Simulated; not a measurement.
# Spin valve Cu(110) / 2 Ni(110) / 7 Cu(110) / 2 Ni(110) / Cu(110) and its spacer series, part 3 of 3

Wanted: ballistic GMR of Cu(110) / 2 Ni(110) / 7 Cu(110) / 2 Ni(110) / Cu(110) and its neighbours in thickness.

unnamed code; plane-wave DFT, PBE, PAW files, collinear spin; ballistic transport by layer matching (Landauer), zero bias; PAW set soft_1.

So far, absolute magnetization (μB): step 2 (parallel, 7-layer spacer) 0.763; step 3 (antiparallel, 7-layer spacer, alignment antiparallel) 0.715; step 6 (parallel, 8-layer spacer, spacer layers 8) 0.822; step 7 (antiparallel, 8-layer spacer, spacer layers 8, alignment antiparallel) 0.782. Also lead conductance per cell (G₀): step 2 1.36; step 6 1.36.

## (10) Parallel, 9-layer spacer, spacer layers 9

The spacer grows to 9 layers, parallel moments first.

This step: plane-wave DFT, PBE, PAW files, collinear spin; ballistic transport by layer matching (Landauer), zero bias; PAW set soft_1.

System of this step: Cu(110) / 2 Ni(110) / 9 Cu(110) / 2 Ni(110) / Cu(110). The cell holds 26 atoms: 22 Cu and 4 Ni. Its edges and angles: a = 2.556 Å, b = 3.615 Å, c = 32.854 Å, α = 90.0°, β = 90.0°, γ = 90.0°. It derives from Cu and Ni. Regions: lead, 13 atoms (13 Cu); films, 13 atoms (4 Ni and 9 Cu). The structure is stacked along c, and the current runs across the ab planes.

File input.yaml:

```yaml
crystal:
  lattice:
    - [2.5561627297, 0.0, 0.0]
    - [0.0, 3.61496, 0.0]
    - [0.0, 0.0, 32.853833768]
  atoms:
    - { symbol: Cu, position: [0.0, 0.0, 0.0194510232] }
    - { symbol: Cu, position: [0.5, 0.5, 0.0583530696] }
    - { symbol: Cu, position: [0.0, 0.0, 0.0972551159] }
    - { symbol: Cu, position: [0.5, 0.5, 0.1361571623] }
    - { symbol: Cu, position: [0.0, 0.0, 0.1750592087] }
    - { symbol: Cu, position: [0.5, 0.5, 0.2139612551] }
    - { symbol: Ni, position: [0.0, 0.0, 0.2514316507], spin: 1.0 }
    - { symbol: Ni, position: [0.5, 0.5, 0.2874703957], spin: 1.0 }
    - { symbol: Cu, position: [0.0, 0.0, 0.3249407913] }
    - { symbol: Cu, position: [0.5, 0.5, 0.3638428377] }
    - { symbol: Cu, position: [0.0, 0.0, 0.4027448841] }
    - { symbol: Cu, position: [0.5, 0.5, 0.4416469304] }
    - { symbol: Cu, position: [0.0, 0.0, 0.4805489768] }
    - { symbol: Cu, position: [0.5, 0.5, 0.5194510232] }
    - { symbol: Cu, position: [0.0, 0.0, 0.5583530696] }
    - { symbol: Cu, position: [0.5, 0.5, 0.5972551159] }
    - { symbol: Cu, position: [0.0, 0.0, 0.6361571623] }
    - { symbol: Ni, position: [0.5, 0.5, 0.673627558], spin: 1.0 }
    - { symbol: Ni, position: [0.0, 0.0, 0.7096663029], spin: 1.0 }
    - { symbol: Cu, position: [0.5, 0.5, 0.7471366986] }
    - { symbol: Cu, position: [0.0, 0.0, 0.7860387449] }
    - { symbol: Cu, position: [0.5, 0.5, 0.8249407913] }
    - { symbol: Cu, position: [0.0, 0.0, 0.8638428377] }
    - { symbol: Cu, position: [0.5, 0.5, 0.9027448841] }
    - { symbol: Cu, position: [0.0, 0.0, 0.9416469304] }
    - { symbol: Cu, position: [0.5, 0.5, 0.9805489768] }
magnetization:
  spin_polarized: true
kpoints:
  mp_grid: { grid: [16, 12, 1] }
hamiltonian:
  xc: pbe
  pseudopotentials: { kind: paw, paw: { folder: soft_1 } }
scf:
  occupations: { method: fermi_dirac, width: 0.05 }
output:
  transmission:
    leads: [[0, 1]]
    kmesh: [18, 14]
    e_range: [-0.27, 0.27]
    de: 0.036
  write_potential: true
  write_density: true
  volumetric_format: npy
```

Launch:

```
$ dft run input.yaml --threads 8 --pin off --max-ram 15360MiB --backend cpu --events-out ev --progress --plain --runs-dir out
```

Numbers of over 12 decimals in the logs are rounded to 6 here.

Log:

```text
[...]
Crystal: 26 atoms, lattice volume = 303.583 Å³
Basis set: ecut = 420 eV, 5961 PW (Γ)
Bands: 297, of which v1, the nominal top of the filled ones, is band 245 counted from 1 (244 counted from 0)
Symmetry: 8 space group operations
[...]
k-points: 63 of 192
[...]
Starting moments: Σ|m| = 4 μB on 4 of 26 sites
[...]
points     : 80, standing for a mesh of 18 x 14
[...]
filled         : 18.4 meV under the level at which it is neutral
    channels       : 1.369048e0 up, 1.369048e0 down
[...]
slowest decay  : 0.1412 /Å at (0.0556, 0.4286)
  junction   : crystal 0 to crystal 0, 0.00 to 30.30 Å
    transmission   : 9.844405e-1 up, 7.429046e-1 down
[...]
resistance     : 4.8416e-4 Ω µm² beyond half of each lead's own
[key lines of the parts left out:]
SCF converged after 28 iterations
Magnetization: 0.7340 μB (245.3670 up, 244.6330 down)
Free energy (F): -169112.767949 eV
Fermi energy:    16.495672 eV
```

It took 4.8 min on 8 threads of Intel Xeon 6975P-C (Granite Rapids), shared host; peak memory 8.9 GiB.

This step gave:

| Item | Value |
| --- | --- |
| free energy | -169112.7679 eV |
| energy at zero smearing | -169112.7099 eV |
| Fermi energy | 16.50 eV |
| magnetization | 0.7340 μB |
| absolute magnetization | 0.9355 μB |
| step of the lead's potential | 3 meV |
| estimated errors of the lead's conductance | 0, 7.5, 0 % (band edges, k-mesh, distance from neutral) |
| lead conductance per cell | 1.363 G₀ |
| conductance of the junction | 7.14e14 S/m² |
| junction conductance per cell | 0.8513 G₀ |
| estimated errors of the junction's conductance | 0.1, 0.1, 8.6, 1.4, 1.5 % (energy step, band edges, k-mesh, leads' steps, distance from neutral) |
| area resistance that the stack adds (contact term taken off, spin by spin) | 0.4842 fΩ m² |

Per spin. Table of transmission, zone mean by energy, zero at the Fermi level:

```csv
energy (eV),T up,T down
-0.270,0.686,0.774
-0.234,0.735,0.754
-0.198,0.778,0.745
-0.162,0.807,0.696
-0.126,0.854,0.666
-0.090,0.899,0.716
-0.054,0.932,0.693
-0.018,0.971,0.708
0.018,0.984,0.743
0.054,0.984,0.800
0.090,0.999,0.851
0.126,1.00,0.890
0.162,0.994,0.899
0.198,1.02,0.922
0.234,1.03,0.929
0.270,1.04,0.946
```

The conductance of the junction is 7.1e14 S/m², 5.0 % over the 6.8e14 S/m² of the last finished run, within the error estimates, leads' steps apart, of 9.9 and 8.6 %.

## (11) Antiparallel, 9-layer spacer, spacer layers 9, alignment antiparallel

The second film's moments are reversed.

input.yaml: that of step 10 with these lines changed.

```diff
@@ -23,4 +23,4 @@
     - { symbol: Cu, position: [0.0, 0.0, 0.6361571623] }
-    - { symbol: Ni, position: [0.5, 0.5, 0.673627558], spin: 1.0 }
-    - { symbol: Ni, position: [0.0, 0.0, 0.7096663029], spin: 1.0 }
+    - { symbol: Ni, position: [0.5, 0.5, 0.673627558], spin: -1.0 }
+    - { symbol: Ni, position: [0.0, 0.0, 0.7096663029], spin: -1.0 }
     - { symbol: Cu, position: [0.5, 0.5, 0.7471366986] }
```

Log:

```text
[...]
Crystal: 26 atoms, lattice volume = 303.583 Å³
Basis set: ecut = 420 eV, 5961 PW (Γ)
Bands: 297, of which v1, the nominal top of the filled ones, is band 245 counted from 1 (244 counted from 0)
Symmetry: 4 space group operations
[...]
k-points: 63 of 192
[...]
Starting moments: Σ|m| = 4 μB on 4 of 26 sites
[...]
points     : 80, standing for a mesh of 18 x 14
[...]
filled         : 19.0 meV under the level at which it is neutral
    channels       : 1.369048e0 up, 1.369048e0 down
[...]
slowest decay  : 0.1412 /Å at (0.0556, 0.4286)
  junction   : crystal 0 to crystal 0, 0.00 to 30.30 Å
    transmission   : 8.107510e-1 up, 8.106556e-1 down
[...]
resistance     : 6.2171e-4 Ω µm² beyond half of each lead's own
[key lines of the parts left out:]
SCF converged after 27 iterations
Magnetization: 0.0000 μB (245.0000 up, 245.0000 down)
Free energy (F): -169112.768283 eV
Fermi energy:    16.495350 eV
```

Run time: 6.9 min. Hardware: 8 threads; peak memory 9.3 GiB.

This step gave:

```
free energy                                                                : -169112.7683 eV
energy at zero smearing                                                    : -169112.7106 eV
absolute magnetization                                                     : 0.9868 μB
conductance of the junction                                                : 6.68e14 S/m²
junction conductance per cell                                              : 0.7969 G₀
estimated errors of the junction's conductance                             : 0.1, 0, 9.5, 2.6, 1.8 % (energy step, band edges, k-mesh, leads' steps, distance from neutral)
area resistance that the stack adds (contact term taken off, spin by spin) : 0.6217 fΩ m²
```

Per spin. Table of transmission, zone mean, T up = T down by energy, zero at the Fermi level:

```csv
energy (eV),"transmission, zone mean, T up = T down"
-0.270,0.627
-0.234,0.657
-0.198,0.690
-0.162,0.706
-0.126,0.732
-0.090,0.746
-0.054,0.768
-0.018,0.775
0.018,0.811
0.054,0.841
0.090,0.881
0.126,0.910
0.162,0.919
0.198,0.949
0.234,0.965
0.270,0.984
```

The conductance of the junction is 6.7e14 S/m², 6.4 % under the 7.1e14 S/m² of the last finished run, within the error estimates, leads' steps apart, of 8.6 and 9.5 %.

## (12) Cost and result by level

Times are for 8 threads of Intel Xeon 6975P-C (Granite Rapids), shared host. The runs compared:

```csv
no.,spacer layers,alignment,conductance of the junction (S/m²),magnetization (μB),time,memory (GiB)
1,7,parallel,7.18e14,0.6014,4.2 min,7.7
2,7,antiparallel,6.75e14,2.41e-5,6.4 min,7.9
3,8,parallel,7.25e14,0.6571,4.2 min,7.7
4,8,antiparallel,6.80e14,-4.63e-7,6.3 min,8.0
5,9,parallel,7.14e14,0.7340,4.8 min,8.9
6,9,antiparallel,6.68e14,2.45e-5,6.9 min,9.3
```

## (13) Magnetoresistance, 9-layer spacer

This step: plane-wave DFT, PBE, PAW files, collinear spin; ballistic transport by layer matching (Landauer), zero bias; (parallel - antiparallel) / antiparallel conductance; PAW set soft_1.

Numbers from this step:

```yaml
parallel: 7.14e14
antiparallel: 6.68e14
magnetoresistance: 6.826 %
```

Parallel films pass 0.714 and antiparallel ones 0.668×10¹⁵ S/m², a magnetoresistance of 6.8 %: one spin passes both films easily only when they are parallel.

## (14) Coupling energy, 9-layer spacer

This step: plane-wave DFT, PBE, PAW files, collinear spin; ballistic transport by layer matching (Landauer), zero bias; (E parallel - E antiparallel) / 2A, printed in mJ/m^2; PAW set soft_1.

Numbers from this step:

- E parallel less E antiparallel: 6.57e-4 eV
- coupling of the two films: 0.5696 mJ/m²

The antiparallel state lies lower, by 0.66 meV per cell, too little to trust at these settings.

## (15) Magnetoresistance against the spacer

This step: plane-wave DFT, PBE, PAW files, collinear spin; ballistic transport by layer matching (Landauer), zero bias; against the spacer's thickness; PAW set soft_1.

The magnetoresistance by spacer:

```csv
spacer (layers),magnetoresistance (%)
7.000,6.32
8.000,6.61
9.000,6.83
```

## (16) Coupling against the spacer

Coupling of the two films against spacer:

```csv
spacer (layers),coupling of the two films (mJ/m²)
7.000,-0.244
8.000,-0.633
9.000,0.570
```

## (17) Summary of results

```
magnetoresistance, 7 spacer layers              : 6.32 %
magnetoresistance, 8 spacer layers              : 6.61 %
magnetoresistance, 9 spacer layers              : 6.83 %
E parallel less E antiparallel, 7 spacer layers : -0.281 meV
E parallel less E antiparallel, 8 spacer layers : -0.730 meV
E parallel less E antiparallel, 9 spacer layers : 0.657 meV
```

**Reading.** The ballistic magnetoresistance lies between 6.3 and 6.8 % over these spacers. The energy difference changes sign 1 time along the series. Oscillations are known from such multilayers, but so few spacers, one k-point along the stack and the coupling across the lead don't show one. The cell repeats, so the films also couple across the lead, and with one k-point along the stack and this mesh differences under about 1 meV aren't converged. Interfaces are ideal and not relaxed. One magnetic start was tried for each arrangement, and the two spins conduct in parallel without mixing. The program's error estimates for the conductances, leads' steps apart, run from 8.6 to 11 %. The program's estimate of the error from the leads' steps alone runs to 4919 %, although the steps are small; only longer leads would test it. Ni(110) is stretched by 2.6 % in plane to fit Cu(110), at its own atomic volume.

[Logs are printed without paths, hosts, clocks, repeated set-up lines and the standing remarks that a program may print on its own settings, such as how far it seeks lower states.]

[Hosts, paths, dates, database ids (printed as entryN), source tags and the programs' standing remarks are cut or masked in the printed files.]
